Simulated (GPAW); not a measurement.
# Calculated records

```json
{"subject": "Mo2NOS MXene monolayer: simulated STM images", "lattice_ang": [[2.9393, -0.0, 0.0], [-1.4697, 2.5455, 0.0], [0.0, 0.0, 19.6184]], "atoms": [["S", 0.3333, 0.6667, 0.3568], ["Mo", 0.6667, 0.3333, 0.4415], ["N", 1.0, 0.0, 0.5166], ["Mo", 0.3333, 0.6667, 0.5841], ["O", 0.6667, 0.3333, 0.6432]], "method": "GPAW, PAW setups; slab in vacuum (and 1 further level or step)", "program": "GPAW 26.7.0", "settings_of_one_run": "mode pw, cutoff 500 eV, PBE, k mesh (12, 12), fermi-dirac smearing, smearing width 0.05 eV, nbands 160, dipole on, probe 4.8 Å, height 3 Å, vac 7 Å, STM (-1, 1) V", "cost": "2 runs, 21 min in all on 1 thread of AMD EPYC 7B13 (Zen 3), shared host (the runs of this entry)", "notes": "This run has no spin polarisation, although Mo can carry a moment. The images are of Tersoff-Hamann type: an s-wave tip, no tip-sample forces, heights closer than in a microscope. The relaxation of atoms and cell ran in a fully periodic cell without the dipole layer, so the atoms of this polar layer felt a small spurious field. The cell holds an odd number of electrons, so without spin polarisation it must come out metallic and without a moment, whatever its true state. The layer’s cell and atoms come from the relaxation; spin-orbit coupling and temperature are left out.", "results": {"work_function_upper_and_lower_face": "6.408 and 5.076 eV", "dipole_along_the_normal": "-0.0552 e Å", "corrugation_at_minus_1_v": "0.266 Å", "corrugation_at_1_v": "0.270 Å as printed, 0.22 Å or less without short-wave noise"}}
```

[Logs are printed without paths, hosts, clocks, repeated set-up lines and the standing remarks that a program may print on its own settings, such as how far it seeks lower states.]

[Hosts, paths, dates, database ids (printed as entryN), source tags and the programs' standing remarks are cut or masked in the printed files.]
